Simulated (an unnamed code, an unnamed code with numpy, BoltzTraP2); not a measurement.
## Strain and the band edges of Ba2SO (invented, alpha-NaFeO2 type)

What does a small strain do to the gap and valleys of Ba2SO (invented, alpha-NaFeO2 type)? The cell was relaxed beforehand at this level; its volume lies 2.7 % over that of the starting entry.

Main program and level: unnamed code; DFT PBE, scalar-relativistic, plane waves, PAW.

Report form: the programs' logs are mostly left out.

## Step 1: The structure

The structure is trigonal, space group R-3m (No. 166). The conventional cell has a = 4.216 Å, b = 4.216 Å, c = 20.967 Å, α = 90.00°, β = 90.00°, γ = 120.00°. Nearest to O lie 6 Ba at 2.87 Å. S has 6 Ba at 3.13 Å nearest. Nearest to Ba lie 3 O at 2.87 Å and 3 S at 3.13 Å. Farther neighbours and most contacts between anions are not listed.

Structure file:

```cif
data_structure
_symmetry_space_group_name_H-M 'R-3m:H'
_symmetry_Int_Tables_number 166
_cell_length_a 4.2161
_cell_length_b 4.2161
_cell_length_c 20.9671
_cell_angle_alpha 90.000
_cell_angle_beta 90.000
_cell_angle_gamma 120.000
_cell_volume 322.77
loop_
_atom_site_label
_atom_site_type_symbol
_atom_site_symmetry_multiplicity
_atom_site_Wyckoff_symbol
_atom_site_fract_x
_atom_site_fract_y
_atom_site_fract_z
_atom_site_occupancy
O1 O 3 a 0.00000 0.00000 0.00000 1
S1 S 3 b 0.66667 0.33333 0.83333 1
Ba1 Ba 6 c 0.33333 0.66667 0.92716 1
```

## Step 2: Tight relaxation

The runs that follow take small differences, which need a base closer to rest than an ordinary relaxation gives.

input.yaml reads:

```yaml
crystal:
  lattice:
    - [2.1080402777, 1.217077452, 6.9890499557]
    - [-2.1080402777, 1.217077452, 6.9890499557]
    - [0.0, -2.4341554134, 6.989049867]
  atoms:
    - { symbol: O, position: [1.0, 0.0, 0.0] }
    - { symbol: S, position: [0.5, 0.5, 0.5] }
    - { symbol: Ba, position: [0.260489824, 0.260489824, 0.260489824] }
    - { symbol: Ba, position: [0.739510176, 0.739510176, 0.739510176] }
kpoints:
  mp_grid: { grid: [9, 9, 9] }
hamiltonian:
  xc: pbe
scf:
  occupations: { method: fixed }
output:
  forces: true
  stress: true
  eigenvalues: true
relax:
  adjacent_minimum: "off"
  f_tol: 0.001
  max_steps: 60
  cell: { stress_tol: 0.01 }
```

On the command line:

```bash
$ dft run input.yaml --threads 2 --pin off --max-ram 5120MiB --backend cpu --events-out ev --progress --plain --runs-dir out
```

Elapsed: 7.2 s, on 2 threads of AMD EPYC 9R45, shared host; peak memory 0.56 GiB; 14 s of CPU time.

Little changed from the start: no atom moved by 0.005 Å and no cell edge by 0.1 %.

This step gave:

```yaml
free_energy: -13375.0927 eV
pressure: 0.001301 GPa
energy_per_atom: -3343.7732 eV
volume_per_atom: 26.90 Å³
vbm_k: 0, 0, 0
cbm_k: 0.1111, -0.4444, -0.4444
gap_on_the_ground_state_mesh: 2.156 eV
direct_gap_on_the_ground_state_mesh: 2.238 eV
```

## Step 3: Effective masses

The curvature is taken from levels at small steps around each extremum, in 13 directions and at two step lengths.

input.yaml reads:

```yaml
crystal:
  lattice:
    - [2.1083248227, 1.2172417341, 6.9879988833]
    - [-2.1083248227, 1.2172417341, 6.9879988833]
    - [0.0, -2.4344839776, 6.9879987946]
  atoms:
    - { symbol: O, position: [1.0, 0.0, 0.0] }
    - { symbol: S, position: [0.5, 0.5, 0.5] }
    - { symbol: Ba, position: [0.2604839809, 0.2604839809, 0.2604839809] }
    - { symbol: Ba, position: [0.7395160191, 0.7395160191, 0.7395160191] }
kpoints:
  mp_grid: { grid: [9, 9, 9] }
hamiltonian:
  xc: pbe
scf:
  occupations: { method: gaussian, width: 0.01 }
  n_extra_bands: 10
output:
  eigenvalues: true
  eigenstates:
    kpoints:
      - [0.0, -0.5, -0.5]
      - [0.002684403, -0.502684403, -0.5]
      - [0.00154984, -0.49845016, -0.503099681]
      - [0.008897397, -0.491102603, -0.491102604]
      - [0.002994062, -0.500802257, -0.502191806]
      - [0.000802257, -0.502994062, -0.497808194]
      - [0.008189569, -0.49560675, -0.493708591]
      - [-0.00439325, -0.508189569, -0.506291409]
      [... 151 more points cut here ...]
checkpoint:
  read: start.run
  write: ck
  compress: false
  write_wavefunctions: false
  write_every: 100000
```

Run time: 4.3 s. Hardware: 2 threads; peak memory 0.53 GiB; 8.4 s of CPU time.

Numbers from this step:

```
gap                             : 2.118 eV
least direct gap at the extrema : 2.194 eV
```

Principal masses from central differences at 0.008 and 0.03 1/Å; none where several bands meet, where no mass tensor could be fitted or where the gap at the point is too small for a parabola. Band extrema:

```csv
band,point,k1,k2,k3,valleys in the zone,degeneracy,E - E_VBM (eV),direct gap there (eV),m1 (m_e),m2 (m_e),m3 (m_e),DOS mass of one valley (m_e),conductivity mass (m_e),non-parabolicity (1/eV)
conduction,F,0,-0.5,-0.5,3,1,2.118,2.194,0.345,0.39,1.36,0.568,0.484,-
valence,Γ,0,0,0,1,2,0,3.419,-,-,-,-,-,-
valence,F,0,-0.5,-0.5,3,1,-0.0763,2.194,0.432,0.917,7.87,1.46,0.849,-
```

The refined gap is 2.118 eV, 38 meV under the value on the ground-state mesh, which misses an extremum. Spin–orbit coupling is left out, and with these heavy atoms it can move the edges and change the masses.

## Step 4: Strained cell: uniform, +0.5 %

Uniform scaling of the cell gives the volume potentials and the stiffness against it.

The cell differs from the one that the last finished run ended in (a 7.400 → 7.437 Å, b 7.400 → 7.437 Å, c 7.400 → 7.437 Å).

input.yaml reads:

```yaml
crystal:
  lattice:
    - [2.1188664468, 1.2233279428, 7.0229388777]
    - [-2.1188664468, 1.2233279428, 7.0229388777]
    - [0.0, -2.4466563975, 7.0229387886]
  atoms:
    - { symbol: O, position: [1.0, 0.0, 0.0] }
    - { symbol: S, position: [0.5, 0.5, 0.5] }
    - { symbol: Ba, position: [0.2604839809, 0.2604839809, 0.2604839809] }
    - { symbol: Ba, position: [0.7395160191, 0.7395160191, 0.7395160191] }
kpoints:
  mp_grid: { grid: [6, 6, 6] }
hamiltonian:
  xc: pbe
scf:
  occupations: { method: gaussian, width: 0.01 }
  n_extra_bands: 8
output:
  forces: true
  stress: true
  eigenvalues: true
  eigenstates:
    kpoints: [[0.0, 0.5, 0.5], [0.5, 0.0, 0.5], [0.5, 0.5, 0.0], [0.0, 0.0, 0.0]]
  write_potential: true
  volumetric_format: npy
relax:
  adjacent_minimum: "off"
  f_tol: 0.002
  max_steps: 30
```

Wall time 3 s (2 threads); peak memory 0.48 GiB.

Hardly anything moved in the relaxation; the energy changed by under 0.2 meV an atom.

From the run's Fermi level; bands 1 to 16 are filled. Levels at the listed points:

```csv
k1,k2,k3,band 14 (eV),band 15 (eV),band 16 (eV),band 17 (eV),band 18 (eV),band 19 (eV)
0,0.5,0.5,-1.333,-1.256,-1.15,1.069,4.034,4.569
0.5,0,0.5,-1.333,-1.256,-1.15,1.069,4.034,4.569
0.5,0.5,0,-1.333,-1.256,-1.15,1.069,4.034,4.569
0,0,0,-1.274,-1.069,-1.069,2.278,3.138,3.153
```

The pressure is -0.74 GPa.

## Step 5: Strained cell: uniform, -0.5 %

The same strain reversed: the difference of the two runs gives the linear term.

The cell differs from the one that the last finished run ended in (a 7.437 → 7.363 Å, b 7.437 → 7.363 Å, c 7.437 → 7.363 Å).

input.yaml, as its differences from that of step 4:

```diff
@@ -2,5 +2,5 @@
   lattice:
-    - [2.1188664468, 1.2233279428, 7.0229388777]
-    - [-2.1188664468, 1.2233279428, 7.0229388777]
-    - [0.0, -2.4466563975, 7.0229387886]
+    - [2.0977831986, 1.2111555255, 6.9530588889]
+    - [-2.0977831986, 1.2111555255, 6.9530588889]
+    - [0.0, -2.4223115577, 6.9530588006]
   atoms:
```

Elapsed: 2.7 s, on 2 threads; peak memory 0.48 GiB; 5 s of CPU time.

Hardly anything moved in the relaxation; the energy changed by under 0.2 meV an atom.

From the run's Fermi level; bands 1 to 16 are filled. Levels at the listed points:

```csv
k1,k2,k3,band 14 (eV),band 15 (eV),band 16 (eV),band 17 (eV),band 18 (eV),band 19 (eV)
0,0.5,0.5,-1.292,-1.234,-1.119,1.048,4.15,4.71
0.5,0,0.5,-1.292,-1.234,-1.119,1.048,4.15,4.71
0.5,0.5,0,-1.292,-1.234,-1.119,1.048,4.15,4.71
0,0,0,-1.277,-1.048,-1.048,2.442,3.191,3.191
```

The pressure is 0.80 GPa.

## Step 6: Strained cell: along x, +0.5 %

A stretch along x gives the potentials and stresses for that axis.

The cell differs from the one that the last finished run ended in (a 7.363 → 7.403 Å, b 7.363 → 7.403 Å, c 7.363 → 7.400 Å).

input.yaml, as its differences from that of step 5:

```diff
@@ -2,5 +2,5 @@
   lattice:
-    - [2.0977831986, 1.2111555255, 6.9530588889]
-    - [-2.0977831986, 1.2111555255, 6.9530588889]
-    - [0.0, -2.4223115577, 6.9530588006]
+    - [2.1188664468, 1.2172417341, 6.9879988833]
+    - [-2.1188664468, 1.2172417341, 6.9879988833]
+    - [0.0, -2.4344839776, 6.9879987946]
   atoms:
```

It took 6.5 s on 2 threads; peak memory 0.51 GiB; 13 s of CPU time.

Step by step:

```csv
step,energy less that of the first step (eV),largest force component (eV/Å)
1,0.0000,0.0139
2,0.0000,0.0256
3,-0.0001,0.0029
4,-0.0001,0.0000
```

Forces are held to the 4 operations that the run works with; a distortion that breaks them can't arise in this run.

Final coordinates:

```
O S Ba
1.0
     2.11887    1.21724    6.98800
    -2.11887    1.21724    6.98800
     0.00000   -2.43448    6.98800
O S Ba
1 1 2
Cartesian
  2.1189 1.2172 6.9880
  0.0000 0.0000 10.4820
  0.0000 -0.0075 5.4600
  0.0000 0.0075 15.5040
```

From the run's Fermi level; bands 1 to 16 are filled. Levels at the listed points:

```csv
k1,k2,k3,band 14 (eV),band 15 (eV),band 16 (eV),band 17 (eV),band 18 (eV),band 19 (eV)
0,0.5,0.5,-1.321,-1.249,-1.136,1.068,4.074,4.62
0.5,0,0.5,-1.321,-1.249,-1.136,1.068,4.074,4.62
0.5,0.5,0,-1.308,-1.244,-1.15,1.056,4.084,4.615
0,0,0,-1.27,-1.074,-1.056,2.341,3.141,3.161
```

## Step 7: Strained cell: along x, -0.5 %

The opposite sign, so that central differences cancel the even orders.

The cell differs from the one that the last finished run ended in (γ 33.3 → 33.0°; other edges change by under 0.2 %).

input.yaml, as its differences from that of step 6:

```diff
@@ -2,4 +2,4 @@
   lattice:
-    - [2.1188664468, 1.2172417341, 6.9879988833]
-    - [-2.1188664468, 1.2172417341, 6.9879988833]
+    - [2.0977831986, 1.2172417341, 6.9879988833]
+    - [-2.0977831986, 1.2172417341, 6.9879988833]
     - [0.0, -2.4344839776, 6.9879987946]
```

Run time: 5.1 s. Hardware: 2 threads; peak memory 0.54 GiB; 9.9 s of CPU time.

Step by step:

```csv
step,energy less that of the first step (eV),largest force component (eV/Å)
1,0.0000,0.0138
2,-0.0001,0.0203
3,-0.0001,0.0008
```

The run keeps the 4 symmetry operations that it works with, so distortions that break them were not tested.

Final coordinates:

```
O S Ba
1.0
     2.09778    1.21724    6.98800
    -2.09778    1.21724    6.98800
     0.00000   -2.43448    6.98800
O S Ba
1 1 2
Direct
  0.00000 0.00000 0.00000
  0.50000 0.50000 0.50000
  0.26153 0.26153 0.25847
  0.73847 0.73847 0.74153
```

From the run's Fermi level; bands 1 to 16 are filled. Levels at the listed points:

```csv
k1,k2,k3,band 14 (eV),band 15 (eV),band 16 (eV),band 17 (eV),band 18 (eV),band 19 (eV)
0,0.5,0.5,-1.309,-1.246,-1.136,1.046,4.105,4.657
0.5,0,0.5,-1.309,-1.246,-1.136,1.046,4.105,4.657
0.5,0.5,0,-1.321,-1.252,-1.123,1.058,4.095,4.663
0,0,0,-1.284,-1.065,-1.046,2.374,3.158,3.175
```

From the first step to the last the energy fell by 0.000 eV, and the largest move was 0.007 Å (Ba4 and 1 other atom alike).

## Step 8: Strained cell: along z, +0.5 %

A stretch along z gives the potentials and stresses for that axis.

The cell differs from the one that the last finished run ended in (a 7.397 → 7.433 Å, b 7.397 → 7.433 Å, c 7.400 → 7.433 Å).

input.yaml, as its differences from that of step 7:

```diff
@@ -2,5 +2,5 @@
   lattice:
-    - [2.0977831986, 1.2172417341, 6.9879988833]
-    - [-2.0977831986, 1.2172417341, 6.9879988833]
-    - [0.0, -2.4344839776, 6.9879987946]
+    - [2.1083248227, 1.2172417341, 7.0229388777]
+    - [-2.1083248227, 1.2172417341, 7.0229388777]
+    - [0.0, -2.4344839776, 7.0229387886]
   atoms:
```

Wall time 2.8 s (2 threads); peak memory 0.49 GiB.

From the run's Fermi level; bands 1 to 16 are filled. Levels at the listed points:

```csv
k1,k2,k3,band 14 (eV),band 15 (eV),band 16 (eV),band 17 (eV),band 18 (eV),band 19 (eV)
0,0.5,0.5,-1.329,-1.256,-1.139,1.058,4.059,4.611
0.5,0,0.5,-1.329,-1.256,-1.139,1.058,4.059,4.611
0.5,0.5,0,-1.329,-1.256,-1.139,1.058,4.059,4.611
0,0,0,-1.286,-1.058,-1.058,2.312,3.144,3.178
```

## Step 9: Strained cell: along z, -0.5 %

The cell differs from the one that the last finished run ended in (a 7.433 → 7.367 Å, b 7.433 → 7.367 Å, c 7.433 → 7.367 Å, α 33.0 → 33.3°, β 33.0 → 33.3°, γ 33.0 → 33.3°).

input.yaml, as its differences from that of step 8:

```diff
@@ -2,5 +2,5 @@
   lattice:
-    - [2.1083248227, 1.2172417341, 7.0229388777]
-    - [-2.1083248227, 1.2172417341, 7.0229388777]
-    - [0.0, -2.4344839776, 7.0229387886]
+    - [2.1083248227, 1.2172417341, 6.9530588889]
+    - [-2.1083248227, 1.2172417341, 6.9530588889]
+    - [0.0, -2.4344839776, 6.9530588006]
   atoms:
```

Elapsed: 2.7 s, on 2 threads; peak memory 0.48 GiB; 5.2 s of CPU time.

From the run's Fermi level; bands 1 to 16 are filled. Levels at the listed points:

```csv
k1,k2,k3,band 14 (eV),band 15 (eV),band 16 (eV),band 17 (eV),band 18 (eV),band 19 (eV)
0,0.5,0.5,-1.297,-1.236,-1.131,1.06,4.123,4.667
0.5,0,0.5,-1.297,-1.236,-1.131,1.06,4.123,4.667
0.5,0.5,0,-1.297,-1.236,-1.131,1.06,4.123,4.667
0,0,0,-1.264,-1.06,-1.06,2.408,3.165,3.165
```

## Step 10: Deformation potentials

Levels of different cells share no zero. Differences between bands need none; single edges are taken against a deep semicore band.

This step: DFT PBE, scalar-relativistic, plane waves, PAW (unnamed code with numpy post-processing).

Numbers from this step:

- modulus for uniform scaling (Voigt): 51.1 GPa
- conduction volume potential: 4.214 eV, from the deepest semicore band
- valence volume potential: 2.821 eV, from the deepest semicore band
- longitudinal constants: 75.2, 75.2, 87.8 GPa, along x, y and z of the run's Cartesian frame, ions relaxed
- effective acoustic potentials: 4.27, 3.78 eV, electrons and holes, as the scattering model takes them: the volume part, with a shear part where a uniaxial potential or b and d were obtained; below cubic symmetry the r.m.s. over the strain directions that were run, each counted once
- bulk modulus: 51.1 GPa
- volume deformation potential of the gap: 1.393 eV, dE_gap/dlnV
- pressure coefficient of the gap: -28 meV/GPa

Central differences at +-0.005; hydro per unit volume strain; mean over a degenerate set; potential at the nuclei: smooth potential under a Gaussian of 0.2 Å, mean over atoms; neither reference gives absolute potentials. Deformation, by row:

```csv
strain,band,point,kx (Å⁻¹),ky (Å⁻¹),kz (Å⁻¹),"dE/d(strain), from the electrostatic potential at the nuclei (eV)",the same from the deepest semicore band (eV),lowest branch less the mean (eV),highest branch less the mean (eV)
hydro,conduction,F,0.745,0.43,-0.3,-,4.214,-,-
hydro,valence,Γ,0,0,0,-,2.821,0,0
xx,conduction,F,0.745,0.43,-0.3,-,5.068,-,-
xx,conduction,F,0,-0.86,-0.3,-,2.698,-,-
xx,valence,Γ,0,0,0,-,1.936,-1.803,1.803
zz,conduction,F,0.745,0.43,-0.3,-,4.109,-,-
zz,valence,Γ,0,0,0,-,4.645,0,0
```

One per cent more volume, by uniform scaling, moves the gap of 2.12 eV by +14 meV.

## Step 11: Summary of results

| Quantity | Value |
| --- | --- |
| modulus for uniform scaling (Voigt) | 51.1 GPa |
| conduction volume potential | 4.214 eV, from the deepest semicore band |
| valence volume potential | 2.821 eV, from the deepest semicore band |
| longitudinal constants | 75.2, 75.2, 87.8 GPa, along x, y and z of the run's Cartesian frame, ions relaxed |
| effective acoustic potentials | 4.27, 3.78 eV, electrons and holes, as the scattering model takes them: the volume part, with a shear part where a uniaxial potential or b and d were obtained; below cubic symmetry the r.m.s. over the strain directions that were run, each counted once |
| bulk modulus | 51.1 GPa |
| volume deformation potential of the gap | 1.393 eV, dE_gap/dlnV |
| pressure coefficient of the gap | -28 meV/GPa |

In words: The gap changes by 1.39 eV per unit of uniform volume strain, and by -28 meV per GPa of hydrostatic pressure. Uniform shrinking of the cell narrows the gap. Differences between bands need no reference. Shifts of a single edge depend on the reference, and the one used here is not absolute. Spin–orbit coupling is left out, which can shift and split bands of the heavier elements. The structure was built on a prototype and is not known to exist; its stability against other structures was not tested. Heavy hole masses rest on level differences of a few meV, which the changing plane-wave count disturbs at this cutoff; they can be off by a quarter.

[Launcher and loader lines and one remark on files are left out of these logs.]

[Logs are printed without paths, hosts, clocks, repeated set-up lines and the standing remarks that a program may print on its own settings, such as how far it seeks lower states.]

[Hosts, paths, dates, database ids (printed as entryN), source tags and the programs' standing remarks are cut or masked in the printed files.]
